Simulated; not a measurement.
## Mo(100) / 2 layers NaF / Mo(100): current against voltage

Wanted: I(V), the biased transmission and the potential profile of Mo(100) / 2 layers NaF / Mo(100).

Main program and level: unnamed code; plane-wave DFT, PBE+D3(BJ), PAW files; relaxation of a short slab with its lowest layers held; PAW set soft_1, in the first sound run; inputs show where later runs differ.

## (1) Starting point

The cell holds 12 atoms: 8 Mo, 2 F and 2 Na. Its edges and angles: a = 3.147 Å, b = 3.147 Å, c = 32.654 Å, α = 90.0°, β = 90.0°, γ = 90.0°. It derives from NaF and Mo. Vacuum lies along c.

## (2) Relaxation of a short slab

The distances at the junction aren't known in advance. A short slab of four layers a side finds them cheaply; its lowest layers are held. D3(BJ) dispersion is added in case the barrier binds weakly; it also acts between the metal's atoms, where it tends to overbind.

The input, input.yaml:

```yaml
crystal:
  lattice:
    - [3.147, 0.0, 0.0]
    - [0.0, 3.147, 0.0]
    - [0.0, 0.0, 32.6535166677]
  atoms:
    - { symbol: Mo, position: [0.5, 0.5, 0.1837474371] }
    - { symbol: Mo, position: [0.0, 0.0, 0.2319352025] }
    - { symbol: Mo, position: [0.5, 0.5, 0.2801229679] }
    - { symbol: Mo, position: [0.0, 0.0, 0.3283107332] }
    - { symbol: F, position: [0.0, 0.0, 0.4171219945] }
    - { symbol: Na, position: [0.5, 0.5, 0.4171219945] }
    - { symbol: F, position: [0.5, 0.5, 0.4910042869] }
    - { symbol: Na, position: [0.0, 0.0, 0.4910042869] }
    - { symbol: Mo, position: [0.5, 0.5, 0.5798155482] }
    - { symbol: Mo, position: [0.0, 0.0, 0.6280033136] }
    - { symbol: Mo, position: [0.5, 0.5, 0.676191079] }
    - { symbol: Mo, position: [0.0, 0.0, 0.7243788443] }
kpoints:
  mp_grid: { grid: [8, 8, 1] }
hamiltonian:
  xc: pbe
  dispersion: d3bj
  pseudopotentials: { kind: paw, paw: { folder: soft_1 } }
scf:
  occupations: { method: fermi_dirac, width: 0.1 }
relax:
  f_tol: 0.03
  max_steps: 80
  constraints: [{ sites: [0, 1] }]
output:
  write_potential: true
  write_density: true
  volumetric_format: npy
```

Command:

```
> dft run input.yaml --threads 4 --pin off --max-ram 15360MiB --backend cpu --events-out ev --progress --plain --runs-dir out
```

Numbers of over 12 decimals in the logs are rounded to 6 here.

The program printed:

```text
Warning: crystal.symmetry: narrowed to the stabiliser of the relax constraints — unitary ops 16 → 8; lowered at sites 0, 1, 10, 11 (the operations that carried what is held of a site onto what its image site leaves free; the constrained walk keeps no symmetry that its constraints do not admit)
Engine: dft, aarch64-unknown-linux-gnu
Pseudopotentials: kind: paw
Pseudopotential: Mo, paw, valence charge 14, recommended cutoff 420 eV (normal), soft_1/Mo.paw
Pseudopotential: F, paw, valence charge 7, recommended cutoff 420 eV (normal), soft_1/F.paw
Pseudopotential: Na, paw, valence charge 9, recommended cutoff 420 eV (normal), soft_1/Na.paw
Functional definition: PBE
  parameter kappa = 0.804
  parameter beta = 0.066725
  exchange = pbe_x(kappa = kappa, mu = beta*pi^2/3)
  correlation = pbe_c(beta = beta)
Crystal: 12 atoms, lattice volume = 323.388 Å³
Basis set: ecut = 420 eV, 6357 PW (Γ), exchange–correlation on 48×48×450 points (8 copies of the dense FFT grid, shifted against one another)
Bands: 87, of which v1, the nominal top of the filled ones, is band 72 counted from 1 (71 counted from 0)
Symmetry: 8 space group operations
k-points: 15 of 64
Non-local potential: Mo, projectors of the file, l = 0: 3, l = 1: 2, l = 2: 2, l = 3: 1
Non-local potential: F, projectors of the file, l = 0: 2, l = 1: 2, l = 2: 1
Non-local potential: Na, projectors of the file, l = 0: 3, l = 1: 2, l = 2: 1
PAW form: soft (Blöchl's): semilocal exchange-correlation on the pseudo side does not see the compensation charge
PAW one-centre angular grid: Mo, 590 points (default); XC on 64 Gauss nodes
PAW one-centre angular grid: F, 110 points (default); XC on 64 Gauss nodes
PAW one-centre angular grid: Na, 110 points (default); XC on 64 Gauss nodes
Initial density: superposition of atomic densities (neutral atoms: chi_scale 0, normalization atom)
Initial wavefunctions: pseudopotential atomic-orbital guess
Functional: x = pbe(κ = 0.804, μ = 0.219515), c = pbe(β = 0.066725)
SCF iter   1: F=—  HF=-44249.405937 eV  |F-HF|=—  |Δ(HF+E_count)|=         —  Δρ=8.33e-2  dr2=6.89e1  ethr=3.10e-3  ⟨swp⟩=7.5  Hψ=5158  notcnv=0
preconditioner: auto → LDOS  [metal: Δε(μ)=0.022 eV  Ē_g=5.451 eV  σ=0.100 eV  W_gap=0.06  n_scr=76 (ndim 8)  ℏωp=16.0 eV  f_vac=0.352  D(μ)=7.85/eV (n_scr^D=48)  β→1.0]
SCF iter   2: F=—  HF=-44247.616807 eV  |F-HF|=—  |Δ(HF+E_count)|=    1.79e0  Δρ=9.78e-2  dr2=9.88e1  ethr=3.10e-3  ⟨swp⟩=4.3  Hψ=3699  notcnv=0
SCF iter   3: F=—  HF=-44239.871547 eV  |F-HF|=—  |Δ(HF+E_count)|=    7.75e0  Δρ=1.69e-2  dr2=2.14e0  ethr=3.10e-3  ⟨swp⟩=3.8  Hψ=3481  notcnv=0
SCF iter   4: F=—  HF=-44239.692232 eV  |F-HF|=—  |Δ(HF+E_count)|=   1.79e-1  Δρ=4.14e-3  dr2=7.81e-2  ethr=1.49e-3  ⟨swp⟩=2.0  Hψ=2176  notcnv=0
SCF iter   5: F=—  HF=-44239.687831 eV  |F-HF|=—  |Δ(HF+E_count)|=   4.40e-3  Δρ=1.36e-3  dr2=4.02e-2  ethr=5.42e-5  ⟨swp⟩=2.3  Hψ=2209  notcnv=0
SCF iter   6: F=—  HF=-44239.688350 eV  |F-HF|=—  |Δ(HF+E_count)|=   5.19e-4  Δρ=8.33e-4  dr2=2.50e-3  ethr=2.79e-5  ⟨swp⟩=1.7  Hψ=1336  notcnv=0
SCF iter   7: F=—  HF=-44239.687804 eV  |F-HF|=—  |Δ(HF+E_count)|=   5.46e-4  Δρ=2.01e-4  dr2=4.65e-4  ethr=1.73e-6  ⟨swp⟩=2.3  Hψ=1916  notcnv=0
SCF iter   8: F=—  HF=-44239.687838 eV  |F-HF|=—  |Δ(HF+E_count)|=   3.34e-5  Δρ=9.60e-5  dr2=1.62e-4  ethr=3.23e-7  ⟨swp⟩=2.0  Hψ=1749  notcnv=0
SCF iter   9: F=-44239.687835 eV  HF=-44239.687837 eV  |F-HF|=1.98e-6  |Δ(HF+E_count)|=   9.78e-7  Δρ=3.10e-5  dr2=5.17e-6  ethr=1.56e-8  ⟨swp⟩=11.2  Hψ=11662  notcnv=0
SCF 1 converged in 9 iterations: F = -44239.687835 eV  dr2 = 5.17e-6
  greatest PAW one-centre occupation: 0.999 electrons in one spin orbital (limit 2), on the Na atom at site 5 (counted from 0), in its partial waves of l = 0
relax step   1: F+E_penalty+E_count = -44239.68783469 eV  Δ(F+E_penalty+E_count) = +0.000e0 eV  max|allowed force component| = 1.662e0 eV/Å  Δτ_max = 0.0000 Å  (9 SCF iters, dr2 threshold 2.25e-5 eV, accepted)
Initial density: handed on by an earlier stage of this run
Initial wavefunctions: those handed on with the density
iter 1 solved again at ethr=2.31e-3 eV; its pass at ethr=3.10e-3 eV (dr2=3.32e0 eV) is discarded
SCF iter   1: F=—  HF=-44240.220613 eV  |F-HF|=—  |Δ(HF+E_count)|=         —  Δρ=1.39e-2  dr2=3.48e0  ethr=2.31e-3  ⟨swp⟩=1.0  Hψ=4692  notcnv=0
preconditioner: auto → LDOS  [metal: Δε(μ)=0.097 eV  Ē_g=4.453 eV  σ=0.100 eV  W_gap=0.22  n_scr=76 (ndim 8)  ℏωp=16.0 eV  f_vac=0.364  D(μ)=9.15/eV (n_scr^D=66)  β→1.0]
SCF iter   2: F=—  HF=-44240.189963 eV  |F-HF|=—  |Δ(HF+E_count)|=   3.07e-2  Δρ=5.65e-3  dr2=3.26e-1  ethr=2.31e-3  ⟨swp⟩=2.1  Hψ=1878  notcnv=0
SCF iter   3: F=—  HF=-44240.173087 eV  |F-HF|=—  |Δ(HF+E_count)|=   1.69e-2  Δρ=3.06e-3  dr2=7.42e-2  ethr=2.27e-4  ⟨swp⟩=2.0  Hψ=2077  notcnv=0
SCF iter   4: F=—  HF=-44240.166203 eV  |F-HF|=—  |Δ(HF+E_count)|=   6.88e-3  Δρ=4.96e-4  dr2=9.11e-4  ethr=5.16e-5  ⟨swp⟩=2.0  Hψ=1720  notcnv=0
SCF iter   5: F=—  HF=-44240.166330 eV  |F-HF|=—  |Δ(HF+E_count)|=   1.27e-4  Δρ=2.76e-4  dr2=4.60e-4  ethr=6.33e-7  ⟨swp⟩=2.3  Hψ=1930  notcnv=0
SCF iter   6: F=—  HF=-44240.166377 eV  |F-HF|=—  |Δ(HF+E_count)|=   4.72e-5  Δρ=1.29e-4  dr2=1.26e-4  ethr=3.20e-7  ⟨swp⟩=2.0  Hψ=1781  notcnv=0
SCF iter   7: F=-44240.166386 eV  HF=-44240.166387 eV  |F-HF|=4.40e-7  |Δ(HF+E_count)|=   1.01e-5  Δρ=3.24e-5  dr2=5.40e-6  ethr=6.94e-8  ⟨swp⟩=10.9  Hψ=11664  notcnv=0
SCF 2 converged in 7 iterations: F = -44240.166386 eV  dr2 = 5.40e-6
relax step   2: F+E_penalty+E_count = -44240.16638641 eV  Δ(F+E_penalty+E_count) = -4.786e-1 eV  max|allowed force component| = 6.036e-1 eV/Å  Δτ_max = 0.1946 Å  (7 SCF iters, dr2 threshold 1.00e-4 eV, accepted)
SCF iter   1: F=—  HF=-44240.645843 eV  |F-HF|=—  |Δ(HF+E_count)|=         —  Δρ=2.48e-2  dr2=1.68e1  ethr=3.10e-3  ⟨swp⟩=5.0  Hψ=3184  notcnv=0
preconditioner: auto → LDOS  [metal: Δε(μ)=0.059 eV  Ē_g=4.433 eV  σ=0.100 eV  W_gap=0.15  n_scr=76 (ndim 8)  ℏωp=16.0 eV  f_vac=0.369  D(μ)=8.71/eV (n_scr^D=58)  β→1.0]
SCF iter   2: F=—  HF=-44240.452063 eV  |F-HF|=—  |Δ(HF+E_count)|=   1.94e-1  Δρ=1.58e-2  dr2=3.87e0  ethr=3.10e-3  ⟨swp⟩=2.1  Hψ=1762  notcnv=0
SCF iter   3: F=—  HF=-44240.305082 eV  |F-HF|=—  |Δ(HF+E_count)|=   1.47e-1  Δρ=5.08e-3  dr2=3.39e-1  ethr=2.69e-3  ⟨swp⟩=2.3  Hψ=1793  notcnv=0
SCF iter   4: F=—  HF=-44240.289095 eV  |F-HF|=—  |Δ(HF+E_count)|=   1.60e-2  Δρ=7.44e-4  dr2=4.43e-3  ethr=2.36e-4  ⟨swp⟩=1.9  Hψ=1783  notcnv=0
SCF iter   5: F=—  HF=-44240.288356 eV  |F-HF|=—  |Δ(HF+E_count)|=   7.38e-4  Δρ=2.55e-4  dr2=6.82e-4  ethr=3.08e-6  ⟨swp⟩=2.5  Hψ=2254  notcnv=0
SCF iter   6: F=—  HF=-44240.288428 eV  |F-HF|=—  |Δ(HF+E_count)|=   7.15e-5  Δρ=8.67e-5  dr2=5.95e-5  ethr=4.74e-7  ⟨swp⟩=2.0  Hψ=1685  notcnv=0
SCF iter   7: F=-44240.288431 eV  HF=-44240.288437 eV  |F-HF|=6.56e-6  |Δ(HF+E_count)|=   9.40e-6  Δρ=3.42e-5  dr2=1.23e-5  ethr=1.58e-8  ⟨swp⟩=12.6  Hψ=12718  notcnv=0
SCF 3 converged in 7 iterations: F = -44240.288431 eV  dr2 = 1.23e-5
relax step   3: F+E_penalty+E_count = -44240.28843079 eV  Δ(F+E_penalty+E_count) = -1.220e-1 eV  max|allowed force component| = 2.542e-1 eV/Å  Δτ_max = 0.1949 Å  (7 SCF iters, dr2 threshold 2.28e-5 eV, accepted)
[... from here on, the SCF cycles and remarks between the steps are left out ...]
relax step   4: F+E_penalty+E_count = -44240.40292519 eV  Δ(F+E_penalty+E_count) = -1.145e-1 eV  max|allowed force component| = 2.219e-1 eV/Å  Δτ_max = 0.1950 Å  (8 SCF iters, dr2 threshold 8.52e-6 eV, accepted)
relax step   5: F+E_penalty+E_count = -44240.48446066 eV  Δ(F+E_penalty+E_count) = -8.154e-2 eV  max|allowed force component| = 2.463e-1 eV/Å  Δτ_max = 0.1949 Å  (8 SCF iters, dr2 threshold 8.73e-6 eV, accepted)
relax step   6: F+E_penalty+E_count = -44240.56634665 eV  Δ(F+E_penalty+E_count) = -8.189e-2 eV  max|allowed force component| = 2.939e-1 eV/Å  Δτ_max = 0.1919 Å  (6 SCF iters, dr2 threshold 4.62e-5 eV, accepted)
relax step   7: F+E_penalty+E_count = -44240.60235140 eV  Δ(F+E_penalty+E_count) = -3.600e-2 eV  max|allowed force component| = 1.930e-1 eV/Å  Δτ_max = 0.1947 Å  (6 SCF iters, dr2 threshold 8.64e-5 eV, accepted)
relax step   8: F+E_penalty+E_count = -44240.62859671 eV  Δ(F+E_penalty+E_count) = -2.625e-2 eV  max|allowed force component| = 1.376e-1 eV/Å  Δτ_max = 0.1945 Å  (7 SCF iters, dr2 threshold 1.61e-5 eV, accepted)
relax step   9: F+E_penalty+E_count = -44240.66427269 eV  Δ(F+E_penalty+E_count) = -3.568e-2 eV  max|allowed force component| = 1.385e-1 eV/Å  Δτ_max = 0.1948 Å  (8 SCF iters, dr2 threshold 8.17e-6 eV, accepted)
relax step  10: F+E_penalty+E_count = -44240.70381405 eV  Δ(F+E_penalty+E_count) = -3.954e-2 eV  max|allowed force component| = 1.814e-1 eV/Å  Δτ_max = 0.1965 Å  (8 SCF iters, dr2 threshold 9.75e-6 eV, accepted)
relax step  11: F+E_penalty+E_count = -44240.74164094 eV  Δ(F+E_penalty+E_count) = -3.783e-2 eV  max|allowed force component| = 6.389e-2 eV/Å  Δτ_max = 0.1943 Å  (7 SCF iters, dr2 threshold 3.29e-5 eV, accepted)
relax step  12: F+E_penalty+E_count = -44240.74021955 eV  Δ(F+E_penalty+E_count) = +1.421e-3 eV  max|allowed force component| = 2.603e-1 eV/Å  Δτ_max = 0.1940 Å  (10 SCF iters, rejected (line search))
relax step  13: F+E_penalty+E_count = -44240.74484837 eV  Δ(F+E_penalty+E_count) = -3.207e-3 eV  max|allowed force component| = 2.109e-1 eV/Å  Δτ_max = 0.0970 Å  (9 SCF iters, accepted)
relax step  14: F+E_penalty+E_count = -44240.74923330 eV  Δ(F+E_penalty+E_count) = -4.385e-3 eV  max|allowed force component| = 5.767e-2 eV/Å  Δτ_max = 0.0769 Å  (7 SCF iters, dr2 threshold 5.52e-6 eV, accepted)
SCF iter   1: F=—  HF=-44240.753042 eV  |F-HF|=—  |Δ(HF+E_count)|=         —  Δρ=2.00e-3  dr2=9.21e-2  ethr=6.79e-4  ⟨swp⟩=2.4  Hψ=1867  notcnv=0
preconditioner: auto → LDOS  [metal: Δε(μ)=0.005 eV  Ē_g=4.832 eV  σ=0.100 eV  W_gap=0.01  n_scr=76 (ndim 8)  ℏωp=16.0 eV  f_vac=0.408  D(μ)=9.56/eV (n_scr^D=76)  β→1.0]
SCF iter   2: F=—  HF=-44240.751422 eV  |F-HF|=—  |Δ(HF+E_count)|=   1.62e-3  Δρ=7.15e-4  dr2=3.16e-3  ethr=6.39e-5  ⟨swp⟩=1.3  Hψ=1563  notcnv=0
SCF iter   3: F=—  HF=-44240.751257 eV  |F-HF|=—  |Δ(HF+E_count)|=   1.65e-4  Δρ=6.04e-4  dr2=2.17e-3  ethr=2.19e-6  ⟨swp⟩=2.0  Hψ=1964  notcnv=0
SCF iter   4: F=—  HF=-44240.750980 eV  |F-HF|=—  |Δ(HF+E_count)|=   2.77e-4  Δρ=8.53e-5  dr2=3.24e-5  ethr=1.51e-6  ⟨swp⟩=2.1  Hψ=1780  notcnv=0
SCF iter   5: F=—  HF=-44240.750252 eV  |F-HF|=—  |Δ(HF+E_count)|=   7.28e-4  Δρ=1.95e-5  dr2=1.61e-6  ethr=2.25e-8  ⟨swp⟩=2.9  Hψ=2506  notcnv=0
SCF iter   6: F=—  HF=-44240.750253 eV  |F-HF|=—  |Δ(HF+E_count)|=   6.98e-7  Δρ=8.21e-6  dr2=3.96e-7  ethr=1.12e-9  ⟨swp⟩=2.2  Hψ=1851  notcnv=0
SCF iter   7: F=-44240.750253 eV  HF=-44240.750253 eV  |F-HF|=4.37e-10  |Δ(HF+E_count)|=   7.90e-8  Δρ=3.40e-6  dr2=5.53e-8  ethr=6.94e-11  ⟨swp⟩=10.5  Hψ=9424  notcnv=0
SCF 15 converged in 7 iterations: F = -44240.750253 eV  dr2 = 5.53e-8
relax step  15: F+E_penalty+E_count = -44240.75025320 eV  Δ(F+E_penalty+E_count) = -1.020e-3 eV  max|allowed force component| = 2.491e-2 eV/Å  Δτ_max = 0.0170 Å  (7 SCF iters, accepted)
NSCF: frozen V_eff on 15 k-points
the search or the solves at the SCF's close seem to have found levels that the self-consistency loop had missed (the run counts 2). By its estimate they hold under 1e-12 electrons; where the run keeps them, the occupations were computed again with them
WARN: The output density's exchange-correlation potential varies sharply where the density is thin. Do not read a vacuum level from v_tot or v_xc, or from such a field of the output density. On a cell that repeats whose density bears no net charge and no dipole along the vacuum's axis use v_es (v_loc + v_h of the components); under efield.dipole_correction with no amplitude use v_es + v_field, which holds any externa [...]
SCF converged after 7 iterations
Free energy (F): -44240.750253 eV
Harris-Foulkes:  -44240.750253 eV  (|F-HF|=4.37e-10)
Internal energy: -44240.428442 eV  (E = F + TS)
E sigma→0 (E₀):  -44240.589348 eV
Entropy (-TS):   -0.321811 eV (-26.818 meV/atom)
Fermi energy:    7.312813 eV
--- Per-component energies (eV) ---
  E_band       = -2370.828908
  E_kinetic    = 4002.330141
  E_local      = -208665.421199  (includes V_loc(G=0)·N_el)
  E_nonlocal   = 1929.211810
  E_hartree    = 102017.188689
  E_xc         = -1634.401312
  E_vxc        = -2045.468410  (∫ρ·V_xc dr)
  E_paw        = -26694.668166  (= ΣΔE_a)
  E_vpaw       = -1625.851095  (= ΣTr[D̂ρ^β])
  E_aug_tail   = 0.001748  (compensation charges beyond the density's cutoff)
  E_ewald      = 84810.410130
  E_disp       = -5.080284  (pairwise vdW)
  E_smearing   = -0.321811  (= −TS)
  E_closure    = 0.000000  (closes the sum)
  Σ components = -44240.750253   (vs F -44240.750253, Δ=0.00e0)
--- Forces (eV/Å), atoms counted from 1 ---
  atom   1  Mo     0.00000000    -0.00000000     1.71818135
  atom   2  Mo    -0.00000000     0.00000000    -1.73475611
  atom   3  Mo     0.00000000     0.00000000     0.00598531
  atom   4  Mo     0.00000000    -0.00000000     0.00678827
  atom   5  F      0.00000000     0.00000000     0.00133002
  atom   6  Na    -0.00000000    -0.00000000    -0.00053935
  atom   7  F     -0.00000000    -0.00000000    -0.00248083
  atom   8  Na    -0.00000000     0.00000000    -0.00183387
  atom   9  Mo    -0.00000000    -0.00000000    -0.00119797
  atom  10  Mo    -0.00000000    -0.00000000    -0.01056273
  atom  11  Mo     0.00000000    -0.00000000     0.02490908
  atom  12  Mo    -0.00000000     0.00000000    -0.00592809
  max |Σ_I F_I| component: 1.05e-4 eV/Å
--- Band table (eV; the first three rows and the last of 15) ---
  k-point 0: bands = [... 68 lower, 6.9992, 7.0261, 7.0648, 7.0648, 7.2452, 7.2730, 7.3288, 7.8213, ... 11 higher]
  k-point 1: bands = [... 68 lower, 7.0332, 7.0380, 7.1350, 7.1649, 7.1866, 7.4322, 7.4453, 7.6663, ... 11 higher]
  k-point 2: bands = [... 68 lower, 6.5971, 6.9160, 6.9515, 6.9942, 7.1302, 7.1346, 8.0563, 8.1822, ... 11 higher]
  k-point 14: bands = [... 68 lower, 8.7205, 8.7205, 8.8487, 8.8487, 8.9196, 9.0192, 9.2791, 9.2792, ... 11 higher]
--- Relaxed structure (15 steps of the walk, 14 accepted, 0 SCFs on fresh bases) ---
  F+E_penalty+E_count = -44240.75025320 eV   max|allowed force component| = 2.491e-2 eV/Å
  atoms:
    - { symbol: Mo, position: [0.5, 0.5, 0.183747] }
    - { symbol: Mo, position: [0.0, 0.0, 0.231935] }
    - { symbol: Mo, position: [0.5, 0.5, 0.281583] }
    - { symbol: Mo, position: [-9.040889029704354e-18, 0, 0.323826] }
    - { symbol: F, position: [-4.197245004217112e-17, 0.0, 0.396302] }
    - { symbol: Na, position: [0.5, 0.5, 0.394119] }
    - { symbol: F, position: [0.5, 0.5, 0.465952] }
    - { symbol: Na, position: [-4.5789126589741694e-17, 0, 0.468291] }
    - { symbol: Mo, position: [0.5, 0.5, 0.538466] }
    - { symbol: Mo, position: [-9.728946951309984e-17, 0, 0.579744] }
    - { symbol: Mo, position: [0.5, 0.5, 0.632060] }
    - { symbol: Mo, position: [-1.0271289359914853e-16, 0, 0.673429] }
```

Elapsed: 2.9 min, on 4 threads of Arm Neoverse V1, shared host; peak memory 1 GiB.

This run has no spin polarisation, although Mo can carry a moment.

Step by step:

| step | energy less that of the first step (eV) | largest force component (eV/Å) |
| --- | --- | --- |
| 1 | 0.0000 | 1.6621 |
| 2 | -0.4786 | 0.6036 |
| 3 | -0.6006 | 0.2542 |
| 4 | -0.7151 | 0.2219 |
| 5 | -0.7966 | 0.2463 |
| 6 | -0.8785 | 0.2939 |
| 7 | -0.9145 | 0.1930 |
| 8 | -0.9408 | 0.1376 |
| 9 | -0.9764 | 0.1385 |
| 10 | -1.0160 | 0.1814 |
| 11 | -1.0538 | 0.0639 |
| 12 | -1.0524 | 0.2603 |
| 13 | -1.0570 | 0.2109 |
| 14 | -1.0614 | 0.0577 |
| 15 | -1.0624 | 0.0249 |

Relaxation step 12 was tried and not accepted.

The atoms that moved most (Å):

| atom | dx | dy | dz | length |
| --- | --- | --- | --- | --- |
| Mo12 | 0.000 | 0.000 | -1.664 | 1.664 |
| Mo10 | 0.000 | 0.000 | -1.576 | 1.576 |
| Mo11 | 0.000 | 0.000 | -1.441 | 1.441 |
| Mo9 | 0.000 | 0.000 | -1.350 | 1.350 |
| F7 | 0.000 | 0.000 | -0.818 | 0.818 |
| Na6 | 0.000 | 0.000 | -0.751 | 0.751 |
| Na8 | 0.000 | 0.000 | -0.742 | 0.742 |
| F5 | 0.000 | 0.000 | -0.680 | 0.680 |

Final coordinates:

```cif
data_structure
_symmetry_space_group_name_H-M 'P 1'
_symmetry_Int_Tables_number 1
_cell_length_a 3.1470
_cell_length_b 3.1470
_cell_length_c 32.6535
_cell_angle_alpha 90.000
_cell_angle_beta 90.000
_cell_angle_gamma 90.000
_cell_volume 323.39
loop_
_atom_site_label
_atom_site_type_symbol
_atom_site_fract_x
_atom_site_fract_y
_atom_site_fract_z
_atom_site_occupancy
Mo1 Mo 0.50000 0.50000 0.18375 1
Mo2 Mo 0.00000 0.00000 0.23194 1
Mo3 Mo 0.50000 0.50000 0.28158 1
Mo4 Mo 0.00000 0.00000 0.32383 1
F5 F 0.00000 0.00000 0.39630 1
Na6 Na 0.50000 0.50000 0.39412 1
F7 F 0.50000 0.50000 0.46595 1
Na8 Na 0.00000 0.00000 0.46829 1
Mo9 Mo 0.50000 0.50000 0.53847 1
Mo10 Mo 0.00000 0.00000 0.57974 1
Mo11 Mo 0.50000 0.50000 0.63206 1
Mo12 Mo 0.00000 0.00000 0.67343 1
```

Numbers from this step:

| Property | Result |
| --- | --- |
| free energy | -44240.7503 eV |
| energy at zero smearing | -44240.5893 eV |
| Fermi energy | 7.313 eV |

One spacing between layers goes from 2.90 Å at the start to 2.29 Å. The largest force component on a free atom ends at 0.025 eV/Å, under the tolerance of 0.03, after 15 steps.

(Continued in part 2 of 2.)

[Logs are printed without paths, hosts, clocks, repeated set-up lines and the standing remarks that a program may print on its own settings, such as how far it seeks lower states.]

[Hosts, paths, dates, database ids (printed as entryN), source tags and the programs' standing remarks are cut or masked in the printed files.]
